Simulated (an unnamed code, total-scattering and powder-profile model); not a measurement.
**The PDF of Fe₃RhC**

Space group Pm-3m (no. 221), a = 3.8159 Å.

```csv
site,atom,x,y,z
1a,Rh,0,0,0
3c,Fe,1/2,0,1/2
1b,C,1/2,1/2,1/2
```

The structure is made up (other elements in a known structure type) and was relaxed with DFT (PBE) in that symmetry; it need not be stable.

Simulated PDF in the usual small-box form: Gaussian pair peaks weighted by bi bj/⟨b⟩² (atomic numbers for X-rays), the baseline −4πρ₀r, resolution damping and a Fourier cut at Qmax. Settings: X-ray weights (bi = Z), Uiso Rh 0.0066, Fe 0.0079, C 0.0127 Å², Qmax 20 Å⁻¹, Qdamp 0.03 Å⁻¹, Qbroad 0.017 Å⁻¹, δ₂ 1 Å², r up to 10.0 Å.

Predict G(r) up to 10 Å.

| maximum (Å) | G (Å⁻²) | heaviest pairs near it |
| --- | --- | --- |
| 2.70 | 13.8 | Rh–Fe 2.698 Å, 12 per Rh on average; Fe–Fe 2.698 Å, 8 per Fe on average |
| 3.81 | 2.1 | Fe–Fe 3.816 Å, 6 per Fe on average; Rh–Rh 3.816 Å, 6 per Rh on average |

Weights bi bj/⟨b⟩² an atom pair: Rh–Rh 3.04, Rh–Fe 1.76, Rh–C 0.41, Fe–Fe 1.02, Fe–C 0.23, C–C 0.05.

Further pairs under 3.3 Å, not among the heaviest above: Fe–C 1.908 Å, 2 per Fe.

Maxima of clear prominence from the shortest distance on, r in Å (G in Å⁻²): 2.70 (13.8), 3.81 (2.1), 4.67 (13.4), 5.39 (3.0), 6.04 (7.7), 6.61 (-2.4), 7.13 (15.7), 8.10 (7.3), 8.53 (2.7), 8.93 (0.1), 9.73 (15.9).

Partial contributions at the maxima (each with its share of the baseline):

```
r (Å)  Rh-Rh  Rh-Fe  Rh-C  Fe-Fe  Fe-C  C-C
 2.70   -0.4    9.6  -0.1    4.9  -0.2  0.0
 3.80    2.8   -1.9  -0.1    1.5  -0.2  0.0
 4.70   -0.6    9.4  -0.2    4.6  -0.3  0.0
 5.40    3.9   -2.5  -0.2    2.1  -0.2  0.0
 6.00   -0.9    5.9  -0.1    2.4  -0.2  0.0
 6.60    1.6   -3.2   0.0   -0.5  -0.3  0.0
 7.10   -1.0   11.1  -0.3    5.2  -0.2  0.0
 8.10   -1.0    6.1   0.1    2.3  -0.1  0.0
 8.50    4.3   -3.7   0.2    1.7  -0.2  0.1
 8.90   -1.0    1.3  -0.3   -0.4   0.2  0.0
 9.70   -1.3   11.4   0.1    5.0  -0.2  0.0
```

Run time: 15 s on 4 threads of Arm Neoverse V2, shared host (unnamed code, cell relaxation, PBE, spin-polarised, Fe3RhC, 5 atoms, k-mesh 7×7×7, cutoff 420 eV).

[Logs are printed without paths, hosts, clocks, repeated set-up lines and the standing remarks that a program may print on its own settings, such as how far it seeks lower states.]

[A formula made up here can match a known compound.]
